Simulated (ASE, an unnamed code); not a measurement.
## Be(10-15) slab with N (117 atoms): a reference run and its variants

The cell holds 117 atoms: 112 Be and 5 N. Cell: a = 9.144 Å, b = 10.589 Å, c = 22.371 Å, α = 90.0°, β = 90.0°, γ = 96.2°. It derives from Be (hcp). Hcp Be (a = 2.286 Å, c = 3.584 Å), (10-15) slab of 14 repeat layers, 4 x 1 surface cells, 12 Å of vacuum; 5 N on hollow sites; displaced by a Gaussian of 0.03 Å. Regions: slab, 112 atoms (112 Be); N adsorbates, 5 atoms (5 N). Vacuum lies along c.

Geometry: as built.

Reference run: Kohn-Sham DFT, PBE+D4, PAW (set soft_2), plane waves (unnamed code), cutoff 420 eV, k-mesh 2×2×1, cold smearing of 0.15 eV.

* r.m.s. force component: 1.056 eV/Å
* spacing of highest filled and lowest empty level: 0.0044 eV
* SCF cycles: 10
* time: 2.1 min on 4 threads of Arm Neoverse V2, shared host

Variants, in no order:
A. functional revPBE+D4
B. isolated slab (cell lengthened by the program)
C. Γ point alone
D. cutoff 500 eV

**Question.** Rank the variants by how far their forces lie from the reference's, least first.

D, B, A, C.

```csv
variant,"Δ force, r.m.s. (meV/Å)",share of r.m.s. force (%)
D. cutoff 500 eV,0.132,0.0125
B. isolated slab (cell lengthened by the program),3.88,0.367
A. functional revPBE+D4,26.9,2.55
C. Γ point alone,115,10.9
```

The slab bears a dipole and has periodic images along its normal, so a spurious field crosses the vacuum. The electron count is odd and the run has no spin polarisation.

[Logs are printed without paths, hosts, clocks, repeated set-up lines and the standing remarks that a program may print on its own settings, such as how far it seeks lower states.]

[Hosts, paths, dates, database ids (printed as entryN), source tags and the programs' standing remarks are cut or masked in the printed files.]
